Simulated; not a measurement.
# Simulated STM of Ni(110)-(2x1)-O added row

Wanted: filled- and empty-state images of Ni(110)-(2x1)-O added row.

Program: an electronic-structure code. Level of theory: plane-wave DFT, r2SCAN, built-in PAW, in the first sound run; inputs show where later runs differ. Results are calculated unless marked as measured.

This is a report of a sequence of runs, with most program output left out.

### 1. The structure

The cell holds 10 atoms: 9 Ni and 1 O. Cell: a = 3.520 Å, b = 4.978 Å, c = 22.078 Å, α = 90.0°, β = 90.0°, γ = 90.0°. Vacuum lies along c.

Coordinates:

```cif
data_structure
_symmetry_space_group_name_H-M 'P 1'
_symmetry_Int_Tables_number 1
_cell_length_a 3.5200
_cell_length_b 4.9780
_cell_length_c 22.0780
_cell_angle_alpha 90.000
_cell_angle_beta 90.000
_cell_angle_gamma 90.000
_cell_volume 386.87
loop_
_atom_site_label
_atom_site_type_symbol
_atom_site_fract_x
_atom_site_fract_y
_atom_site_fract_z
_atom_site_occupancy
Ni1 Ni 0.00000 0.00000 0.38500 1
Ni2 Ni 0.00000 0.50000 0.38500 1
Ni3 Ni 0.50000 0.25000 0.44137 1
Ni4 Ni 0.50000 0.75000 0.44137 1
Ni5 Ni 0.00000 0.00000 0.49774 1
Ni6 Ni 0.00000 0.50000 0.49774 1
Ni7 Ni 0.50000 0.25000 0.55410 1
Ni8 Ni 0.50000 0.75000 0.55410 1
Ni9 Ni 0.00000 0.00000 0.61047 1
O10 O 0.50000 0.00000 0.61500 1
```

### 2. Relaxing the slab

The structure is relaxed first, because levels and dipoles at a surface follow the positions of the outer atoms.

File input.yaml:

```yaml
crystal:
  lattice:
    - [3.52, 0.0, 0.0]
    - [0.0, 4.9780317396, 0.0]
    - [0.0, 0.0, 22.0780317396]
  atoms:
    - { symbol: Ni, position: [0.0, 0.0, 0.3849980877], spin: 0.7 }
    - { symbol: Ni, position: [0.0, 0.5, 0.3849980877], spin: 0.7 }
    - { symbol: Ni, position: [0.5, 0.25, 0.4413666965], spin: 0.7 }
    - { symbol: Ni, position: [0.5, 0.75, 0.4413666965], spin: 0.7 }
    - { symbol: Ni, position: [0.0, 0.0, 0.4977353054], spin: 0.7 }
    - { symbol: Ni, position: [0.0, 0.5, 0.4977353054], spin: 0.7 }
    - { symbol: Ni, position: [0.5, 0.25, 0.5541039142], spin: 0.7 }
    - { symbol: Ni, position: [0.5, 0.75, 0.5541039142], spin: 0.7 }
    - { symbol: Ni, position: [0.0, 0.0, 0.610472523], spin: 0.7 }
    - { symbol: O, position: [0.5, 0.0, 0.6150019123] }
magnetization:
  spin_polarized: true
kpoints:
  mp_grid: { grid: [8, 6, 1] }
hamiltonian:
  xc: r2scan
scf:
  occupations: { method: fermi_dirac, width: 0.1 }
  convergence: { dr2_threshold: 1.0e-08 }
efield:
  axis: 3
  dipole_correction: true
  ramp_position: 0.97
  ramp_width: 0.06
relax:
  f_tol: 0.015
  max_steps: 90
  constraints: [{ sites: [0, 1, 2, 3] }]
output:
  write_potential: true
  write_density: true
  volumetric_format: npy
```

Launch:

```
> dft run input.yaml --threads 4 --pin off --max-ram 12288MiB --backend cpu --events-out ev --progress --plain --runs-dir out
```

Run time: 31 min. Hardware: 4 threads of Arm Neoverse V1, shared host; peak memory 3.1 GiB; 2 h of CPU time.

Step by step:

| step | energy less that of the first step (eV) | largest force component (eV/Å) |
| --- | --- | --- |
| 1 | 0.0000 | 1.7917 |
| 2 | -0.1011 | 1.4025 |
| 3 | -0.2177 | 0.4516 |
| 4 | -0.2367 | 0.0897 |
| 5 | -0.2380 | 0.0173 |
| 6 | -0.2381 | 0.0015 |

The run keeps the 4 symmetry operations that it works with, so distortions that break them were not tested.

The atoms that moved most (Å):

| atom | dx | dy | dz | length |
| --- | --- | --- | --- | --- |
| Ni5 | 0.000 | 0.000 | -0.116 | 0.116 |
| Ni9 | 0.000 | 0.000 | -0.111 | 0.111 |
| Ni7 | 0.000 | 0.019 | -0.093 | 0.095 |
| Ni8 | 0.000 | -0.019 | -0.093 | 0.095 |
| O10 | 0.000 | 0.000 | 0.075 | 0.075 |
| Ni6 | 0.000 | 0.000 | -0.051 | 0.051 |

This step gave:

| Property | Result |
| --- | --- |
| energy at zero smearing | -53170.6321 eV |
| total moment | 7.283 μB |
| work function, upper face | 4.852 eV |
| work function, lower face | 4.180 eV |
| dipole along the normal | -0.06514 e·Å |
| step between the vacuum levels | 0.6727 eV |

Site moment by atom:

| atom | site moment (μB) |
| --- | --- |
| Ni1 | 0.931 |
| Ni2 | 0.995 |
| Ni3 | 0.784 |
| Ni4 | 0.784 |
| Ni5 | 0.894 |
| Ni6 | 0.849 |
| Ni7 | 0.852 |
| Ni8 | 0.852 |
| Ni9 | 0.690 |
| O10 | 0.186 |

The relaxation took 6 steps and lowered the energy by 0.24 eV; the largest force on the free atoms ends at 0.0015 eV/Å.

The work function of the upper face is 4.85 eV.

### 3. Band densities for the images

This step: plane-wave DFT, r2SCAN, built-in PAW; Tersoff-Hamann images.

In the Tersoff-Hamann model the current follows the density of the states between the Fermi level and the bias, at the tip's place. That density is a faint tail, so the mesh is dense, empty bands are added and converged tightly, and narrow windows give the spectrum.

File input.yaml:

```yaml
crystal:
  lattice:
    - [3.52, 0.0, 0.0]
    - [0.0, 4.9780317396, 0.0]
    - [0.0, 0.0, 22.0780317396]
  atoms:
    - { symbol: Ni, position: [0.0, 0.0, 0.3849980877], spin: 0.7 }
    - { symbol: Ni, position: [0.0, 0.5, 0.3849980877], spin: 0.7 }
    - { symbol: Ni, position: [0.5, 0.25, 0.4413666965], spin: 0.7 }
    - { symbol: Ni, position: [0.5, 0.75, 0.4413666965], spin: 0.7 }
    - { symbol: Ni, position: [0.0, 0.0, 0.4924925283], spin: 0.7 }
    - { symbol: Ni, position: [0.0, 0.5, 0.4954138194], spin: 0.7 }
    - { symbol: Ni, position: [0.5, 0.2538811704, 0.5498951834], spin: 0.7 }
    - { symbol: Ni, position: [0.5, 0.7461188296, 0.5498951834], spin: 0.7 }
    - { symbol: Ni, position: [0.0, 0.0, 0.6054472472], spin: 0.7 }
    - { symbol: O, position: [0.5, 0.0, 0.6184209534] }
magnetization:
  spin_polarized: true
kpoints:
  mp_grid: { grid: [18, 12, 1] }
hamiltonian:
  xc: r2scan
scf:
  occupations: { method: fermi_dirac, width: 0.05 }
  convergence: { dr2_threshold: 1.0e-09 }
  n_extra_bands: 22
efield:
  axis: 3
  dipole_correction: true
  ramp_position: 0.97
  ramp_width: 0.06
output:
  band_densities:
    - { e_range: [-0.2, 0] }
    - { e_range: [-0.7, 0] }
    - { e_range: [-1.5, 0] }
    - { e_range: [0, 0.2] }
    - { e_range: [0, 0.7] }
    - { e_range: [0, 1.5] }
    - { e_range: [-2.0, -1.8] }
    - { e_range: [-1.8, -1.6] }
    - { e_range: [-1.6, -1.4] }
    - { e_range: [-1.4, -1.2] }
    - { e_range: [-1.2, -1.0] }
    - { e_range: [-1.0, -0.8] }
    - { e_range: [-0.8, -0.6] }
    - { e_range: [-0.6, -0.4] }
    - { e_range: [-0.4, -0.2] }
    - { e_range: [0.2, 0.4] }
    - { e_range: [0.4, 0.6] }
    - { e_range: [0.6, 0.8] }
    - { e_range: [0.8, 1.0] }
    - { e_range: [1.0, 1.2] }
    - { e_range: [1.2, 1.4] }
    - { e_range: [1.4, 1.6] }
    - { e_range: [1.6, 1.8] }
    - { e_range: [1.8, 2.0] }
  band_residual_tolerance: 0.0001
  dos: { projected: true, e_range: [-5, 4] }
  write_potential: true
  write_density: true
  volumetric_format: npy
```

Wall time 33 min (4 threads); peak memory 7.1 GiB.

This step gave:

```yaml
energy_at_zero_smearing: -53170.6430 eV
total_moment: 7.253 μB
work_function_upper_face: 4.859 eV
work_function_lower_face: 4.160 eV
dipole_along_the_normal: -0.06775 e·Å
decay_constant_at_minus_0p2_v: 1.375 Å⁻¹
decay_constant_at_minus_0p7_v: 1.391 Å⁻¹
decay_constant_at_minus_1p5_v: 1.390 Å⁻¹
decay_constant_at_plus_0p2_v: 1.346 Å⁻¹
decay_constant_at_plus_0p7_v: 1.277 Å⁻¹
decay_constant_at_plus_1p5_v: 1.137 Å⁻¹
step_between_the_vacuum_levels: 0.6996 eV
```

Tip height over the top atom over a1 and a2. Constant current at the density 2.007e-06 e/Å^3, sample bias +0.7 V.

Ten even steps from '_' (3.17 Å) to '@' (3.74 Å):
```
@@@@@@@@@@%%%%####****++++++++++++****####%%%%@@@@@@@@
@@@@@@@@%%%%####****++++========++++****####%%%%@@@@@@
@@@@%%%%%%####****++++============++++****####%%%%%%@@
%%%%%%######****++++====--------====++++****######%%%%
########****++++====----::::::::----====++++****######
********++++====----::::::....::::::----====++++******
++++++++======----::::............::::----======++++++
========------::::....____________....::::------======
----------::::::....________________....::::::--------
----------::::......________________......::::--------
----------::::::....________________....::::::--------
========------::::....____________....::::------======
++++++++======----::::............::::----======++++++
********++++====----::::::....::::::----====++++******
########****++++====----::::::::----====++++****######
%%%%%%######****++++====--------====++++****######%%%%
@@@@%%%%%%####****++++============++++****####%%%%%%@@
@@@@@@@@%%%%####****++++========++++****####%%%%@@@@@@
@@@@@@@@@@%%%%####****++++++++++++****####%%%%@@@@@@@@
@@@@@@@@@@%%%%####****++++++++++++****####%%%%@@@@@@@@
```
Columns: a1 from 0 to 0.963; rows upwards: a2 from 0 to 0.95.

Tip height over the top atom over a1 and a2. Constant current at the density 7.270e-06 e/Å^3, sample bias +1.5 V, tip polarisation 0.4 along the up spin.

Ten even steps from '_' (3.29 Å) to '@' (3.71 Å):
```
@@@@@@@@%%%%####**++++============++++**####%%%%@@@@@@
@@@@@@%%%%%%##****++====--------====++****##%%%%%%@@@@
%%%%%%%%####****++====------------====++****####%%%%%%
##########****++====----::::::::----====++****########
**********++++====--::::::....::::::--====++++********
++++++++++====----::::............::::----====++++++++
==========----::::......________......::::----========
----------::::::....________________....::::::--------
------::::::::....____________________....::::::::----
--::::::::::......____________________......::::::::::
------::::::::....____________________....::::::::----
----------::::::....________________....::::::--------
==========----::::......________......::::----========
++++++++++====----::::............::::----====++++++++
**********++++====--::::::....::::::--====++++********
##########****++====----::::::::----====++****########
%%%%%%%%####****++====------------====++****####%%%%%%
@@@@@@%%%%%%##****++====--------====++****##%%%%%%@@@@
@@@@@@@@%%%%####**++++============++++**####%%%%@@@@@@
@@@@@@@@@@%%%%##**++++============++++**##%%%%@@@@@@@@
```
Columns: a1 from 0 to 0.963; rows upwards: a2 from 0 to 0.95.

Tip height over the top atom over a1 and a2. Constant current at the density 3.851e-07 e/Å^3, sample bias -0.2 V, tip polarisation 0.4 along the up spin.

Values in Å, 12 rows by 16 columns, each cell a mean:
```
3.74 3.73 3.71 3.67 3.63 3.58 3.54 3.51 3.51 3.52 3.56 3.60 3.65 3.69 3.72 3.74
3.70 3.69 3.66 3.62 3.57 3.52 3.48 3.45 3.44 3.46 3.50 3.54 3.59 3.64 3.67 3.69
3.63 3.62 3.59 3.54 3.49 3.43 3.37 3.34 3.33 3.35 3.40 3.45 3.51 3.57 3.60 3.62
3.52 3.51 3.48 3.43 3.37 3.30 3.22 3.17 3.16 3.19 3.25 3.32 3.39 3.45 3.49 3.51
3.43 3.41 3.38 3.33 3.26 3.18 3.10 3.04 3.02 3.06 3.13 3.21 3.29 3.35 3.39 3.42
3.37 3.35 3.32 3.27 3.20 3.12 3.03 2.96 2.95 2.98 3.06 3.15 3.23 3.29 3.34 3.36
3.40 3.38 3.35 3.30 3.23 3.15 3.06 3.00 2.98 3.02 3.10 3.18 3.26 3.32 3.36 3.39
3.48 3.47 3.44 3.39 3.32 3.25 3.17 3.12 3.10 3.13 3.20 3.28 3.35 3.41 3.45 3.48
3.58 3.57 3.54 3.50 3.44 3.37 3.31 3.27 3.26 3.28 3.34 3.40 3.46 3.52 3.55 3.58
3.68 3.66 3.64 3.60 3.55 3.49 3.44 3.41 3.40 3.42 3.46 3.52 3.57 3.62 3.65 3.67
3.73 3.72 3.70 3.66 3.61 3.56 3.52 3.49 3.49 3.50 3.54 3.58 3.63 3.67 3.71 3.73
3.75 3.74 3.72 3.68 3.64 3.60 3.55 3.53 3.52 3.54 3.57 3.61 3.66 3.70 3.73 3.75
```
Columns: a1 from 0 to 0.963; rows upwards: a2 from 0 to 0.95.

Tip height over the top atom over a1 and a2. Constant current at the density 6.836e-06 e/Å^3, sample bias -1.5 V.

Values in Å, 12 rows by 16 columns, each cell a mean:
```
3.73 3.72 3.70 3.68 3.64 3.60 3.57 3.55 3.54 3.55 3.58 3.62 3.66 3.69 3.71 3.73
3.68 3.67 3.65 3.62 3.59 3.55 3.52 3.49 3.49 3.50 3.53 3.57 3.60 3.64 3.66 3.68
3.60 3.59 3.57 3.54 3.50 3.47 3.43 3.40 3.40 3.41 3.44 3.48 3.52 3.55 3.58 3.59
3.47 3.46 3.44 3.41 3.37 3.33 3.29 3.27 3.26 3.27 3.31 3.35 3.39 3.42 3.45 3.46
3.34 3.33 3.31 3.28 3.24 3.20 3.16 3.14 3.13 3.15 3.18 3.22 3.26 3.29 3.32 3.34
3.26 3.25 3.23 3.20 3.16 3.12 3.08 3.06 3.05 3.07 3.10 3.14 3.18 3.21 3.24 3.25
3.30 3.29 3.27 3.24 3.20 3.16 3.12 3.10 3.09 3.11 3.14 3.18 3.22 3.25 3.28 3.29
3.42 3.41 3.39 3.36 3.32 3.28 3.24 3.22 3.21 3.22 3.26 3.30 3.34 3.37 3.40 3.41
3.54 3.54 3.52 3.49 3.45 3.41 3.37 3.35 3.34 3.36 3.39 3.42 3.46 3.50 3.52 3.54
3.65 3.65 3.63 3.60 3.56 3.52 3.49 3.47 3.46 3.47 3.50 3.54 3.58 3.61 3.64 3.65
3.72 3.71 3.69 3.66 3.62 3.59 3.55 3.53 3.53 3.54 3.57 3.60 3.64 3.67 3.70 3.71
3.74 3.74 3.72 3.69 3.65 3.62 3.58 3.56 3.56 3.57 3.60 3.63 3.67 3.70 3.73 3.74
```
Columns: a1 from 0 to 0.963; rows upwards: a2 from 0 to 0.95.

Density over a1 and a2. Constant height 3.5 Å over the top atom, sample bias +1.5 V, tip polarisation 0.4 along the up spin.

Values in units of 1e-5 e/Å³, 12 rows by 16 columns, each cell a mean:
```
1.2 1.2 1.1 1.0 0.9 0.8 0.7 0.7 0.7 0.7 0.7 0.8 0.9 1.0 1.1 1.2
1.1 1.0 1.0 0.9 0.8 0.7 0.7 0.6 0.6 0.6 0.7 0.8 0.9 0.9 1.0 1.1
0.9 0.9 0.9 0.8 0.7 0.7 0.6 0.6 0.6 0.6 0.6 0.7 0.7 0.8 0.9 0.9
0.8 0.7 0.7 0.7 0.6 0.6 0.5 0.5 0.5 0.5 0.6 0.6 0.6 0.7 0.7 0.7
0.7 0.6 0.6 0.6 0.6 0.5 0.5 0.5 0.5 0.5 0.5 0.5 0.6 0.6 0.6 0.7
0.6 0.6 0.6 0.6 0.5 0.5 0.5 0.5 0.5 0.5 0.5 0.5 0.5 0.6 0.6 0.6
0.6 0.6 0.6 0.6 0.5 0.5 0.5 0.5 0.5 0.5 0.5 0.5 0.6 0.6 0.6 0.6
0.7 0.7 0.7 0.6 0.6 0.6 0.5 0.5 0.5 0.5 0.5 0.6 0.6 0.7 0.7 0.7
0.8 0.8 0.8 0.7 0.7 0.6 0.6 0.5 0.5 0.6 0.6 0.6 0.7 0.8 0.8 0.8
1.0 1.0 0.9 0.9 0.8 0.7 0.6 0.6 0.6 0.6 0.7 0.7 0.8 0.9 1.0 1.0
1.2 1.1 1.1 1.0 0.9 0.8 0.7 0.7 0.6 0.7 0.7 0.8 0.9 1.0 1.1 1.1
1.2 1.2 1.1 1.0 0.9 0.8 0.7 0.7 0.7 0.7 0.8 0.8 1.0 1.1 1.2 1.2
```
Columns: a1 from 0 to 0.963; rows upwards: a2 from 0 to 0.95.

The local density of states 4 A over the top atom by energy, zero at the Fermi level; values in e/(Å³ eV):

| energy (eV) | mean over the cell | over O (atom 10) | over Ni (atom 9) |
| --- | --- | --- | --- |
| -1.90 | 5.8e-7 | 7.4e-7 | 9.7e-7 |
| -1.70 | 9.3e-7 | 1.2e-6 | 1.6e-6 |
| -1.50 | 9.4e-7 | 1.1e-6 | 1.6e-6 |
| -1.30 | 7.7e-7 | 9.1e-7 | 1.5e-6 |
| -1.10 | 1.6e-6 | 1.9e-6 | 2.9e-6 |
| -0.90 | 1.5e-6 | 2.1e-6 | 2.6e-6 |
| -0.70 | 1.5e-6 | 1.9e-6 | 2.8e-6 |
| -0.50 | 1.3e-6 | 1.3e-6 | 3.1e-6 |
| -0.30 | 5.9e-7 | 5.7e-7 | 1.2e-6 |
| -0.10 | 6.1e-7 | 7.1e-7 | 1.1e-6 |
| 0.10 | 5.2e-7 | 6.3e-7 | 9.1e-7 |
| 0.30 | 6.2e-7 | 7.8e-7 | 9.6e-7 |
| 0.50 | 9.8e-7 | 7.1e-7 | 1.7e-6 |
| 0.70 | 1.6e-6 | 1.2e-6 | 2.8e-6 |
| 0.90 | 1.1e-6 | 7.2e-7 | 2.1e-6 |
| 1.10 | 1.7e-6 | 1.5e-6 | 2.3e-6 |
| 1.30 | 3.2e-6 | 3.2e-6 | 4.5e-6 |
| 1.50 | 3.5e-6 | 3.3e-6 | 5.4e-6 |
| 1.70 | 1.9e-6 | 1.7e-6 | 3.0e-6 |
| 1.90 | 4.9e-6 | 5.2e-6 | 6.5e-6 |

Spin polarisation of the vacuum states at 4 A against energy, zero at the Fermi level:

| energy (eV) | mean over the cell | over O (atom 10) | over Ni (atom 9) |
| --- | --- | --- | --- |
| -1.90 | 0.354 | 0.247 | 0.296 |
| -1.70 | 0.588 | 0.557 | 0.581 |
| -1.50 | 0.378 | 0.518 | 0.458 |
| -1.30 | 0.306 | 0.297 | 0.395 |
| -1.10 | -0.0803 | -0.105 | 0.0196 |
| -0.90 | -0.347 | -0.126 | -0.269 |
| -0.70 | -0.669 | -0.734 | -0.684 |
| -0.50 | -0.860 | -0.920 | -0.854 |
| -0.30 | -0.786 | -0.870 | -0.711 |
| -0.10 | -0.574 | -0.838 | -0.379 |
| 0.10 | -0.580 | -0.587 | -0.465 |
| 0.30 | -0.492 | -0.760 | -0.435 |
| 0.50 | -0.195 | -0.110 | -0.287 |
| 0.70 | 0.447 | 0.683 | 0.165 |
| 0.90 | 0.443 | 0.455 | 0.438 |
| 1.10 | -0.381 | -0.410 | -0.302 |
| 1.30 | 0.199 | 0.426 | 0.0760 |
| 1.50 | 0.206 | 0.415 | 0.0916 |
| 1.70 | 0.382 | 0.543 | 0.214 |
| 1.90 | -0.781 | -0.861 | -0.785 |

States from -1.5 to 0 eV. Planar mean of the window's density against height over the top atom:

| height over the top atom (Å) | planar mean of the window's density (e/Å³) |
| --- | --- |
| 1.50 | 0.00195 |
| 1.75 | 9.6e-4 |
| 2.00 | 4.7e-4 |
| 2.25 | 2.3e-4 |
| 2.50 | 1.1e-4 |
| 2.75 | 5.6e-5 |
| 3.00 | 2.8e-5 |
| 3.25 | 1.4e-5 |
| 3.50 | 6.8e-6 |
| 3.75 | 3.4e-6 |
| 4.00 | 1.7e-6 |
| 4.25 | 8.5e-7 |
| 4.50 | 4.2e-7 |
| 4.75 | 2.1e-7 |
| 5.00 | 1.1e-7 |
| 5.25 | 5.4e-8 |
| 5.50 | 2.8e-8 |
| 5.75 | 1.4e-8 |
| 6.00 | 7.1e-9 |
| 6.25 | 3.6e-9 |
| 6.50 | 1.9e-9 |
| 6.75 | 9.6e-10 |

Projected DOS per atom over height of the atomic layer and energy from the Fermi level. Layers: Ni2 Ni2 Ni2 Ni2 NiO from below.

Ten even steps from '_' (0.10 states/eV) to '@' (3.79 states/eV), each cell a mean:
```
__________
__________
__________
__________
__________
__________
__________
______..__
==::::::..
..::::::..
----::--..
====--==--
##%%####==
@@####%%++
##++++**--
**++==++::
++**++++..
++==++==..
----==--__
::--==::__
..::--..__
__..::____
```
Columns: height of the atomic layer (Å) from 8.5 to 13.5 (not evenly spaced); rows upwards: energy from the Fermi level (eV) from -4.97 to 3.92.

Spin density in the cb plane at fractional x = 0.500, with atoms of Ni and O within 0.2 Å of it.

Ten even steps from '0' (0.0 e/Å³) to '9' (2.7 e/Å³), each cell a mean:
```
00000000000000000000001100000000000000000000
00000000000010000010000000000000000000000000
00000000000471000175000000000000000000000000
00000000000361000284000000000000000000000000
00000000000010000011000000000000000000000000
00000000000000000000000000000000000000000000
00000000000000000000000000000000000000000000
00000000000000000000000000000000000000000000
00000000000130000142000000000000000000000000
00000000000591000296000000000000000000000000
00000000000230000031000000000000000000000000
00000000000000000000000000000000000000000000
00000000000000000000001100000000000000000000
```
Columns run along c (16.0 Å, from fractional 0.25 to 0.97 of the cell), rows up along b (5.0 Å). Atoms in or near the plane, at fractional coordinates: Ni at (0.44, 0.25), Ni at (0.44, 0.75), Ni at (0.55, 0.25), Ni at (0.55, 0.75), O at (0.62, 0.00).

(Continued in part 2 of 3.)

[Logs are printed without paths, hosts, clocks, repeated set-up lines and the standing remarks that a program may print on its own settings, such as how far it seeks lower states.]

[Hosts, paths, dates, database ids (printed as entryN), source tags and the programs' standing remarks are cut or masked in the printed files.]
